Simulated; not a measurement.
In doubt: masses and optical values from hybrid runs of this build are listed as unsure, which bears on the screening that GW takes from such a start.

Rows from a G0W0 calculation on GeSe2/GeSe2 (1T multilayer) (G0W0 on HSE06, plane waves, PAW; PAW set soft_1; 3×3×1 mesh, 325 empty bands, screening to 46 eV, PAW set soft_1 files), in eV. Spin-orbit coupling is left out.

| row | k | band | start | Σx | Σc at the solution | Vxc |
| --- | --- | --- | --- | --- | --- | --- |
| A | (0.000, 0.333, 0.000) | v1 | -6.200 | -17.721 | 2.145 | -16.036 |
| B | Γ | c1 | -4.143 | -11.460 | -3.190 | -14.903 |
| C | Γ | c2 | -3.257 | -11.210 | -3.517 | -15.189 |
| D | (0.000, 0.333, 0.000) | c1 | -4.890 | -10.815 | -2.906 | -13.983 |
| E | (0.000, 0.333, 0.000) | c2 | -4.492 | -10.506 | -3.129 | -13.955 |
| F | Γ | v1 | -6.049 | -17.936 | 2.170 | -16.206 |

**Question.** Give the quasiparticle energies and the shift of each level.

The quasiparticle equation reads E = start + Σx + Σc(E) − Vxc.

| row | E (eV) | shift (eV) |
| --- | --- | --- |
| A | -5.740 | +0.461 |
| B | -3.890 | +0.253 |
| C | -2.795 | +0.462 |
| D | -4.628 | +0.262 |
| E | -4.172 | +0.320 |
| F | -5.609 | +0.440 |

Limits: not at the basis limit; coarse mesh for a sheet; no spin-orbit coupling.

Measured cost: 3.2 min on 4 threads of Arm Neoverse V2, shared host (G0W0, HSE06, GeSe2, 6 atoms, k-mesh 3×3×1, cutoff 420 eV, 325 empty bands, screening cutoff 46 eV, contour deformation).

[Runs of the session that timed out or met a known fault of the program may be left out.]

[Cells called generated may have been cut or substituted from an entry of the Crystallography Open Database or the Materials Project.]

[Hosts, paths, dates, database ids (printed as entryN), source tags and the programs' standing remarks are cut or masked in the printed files.]
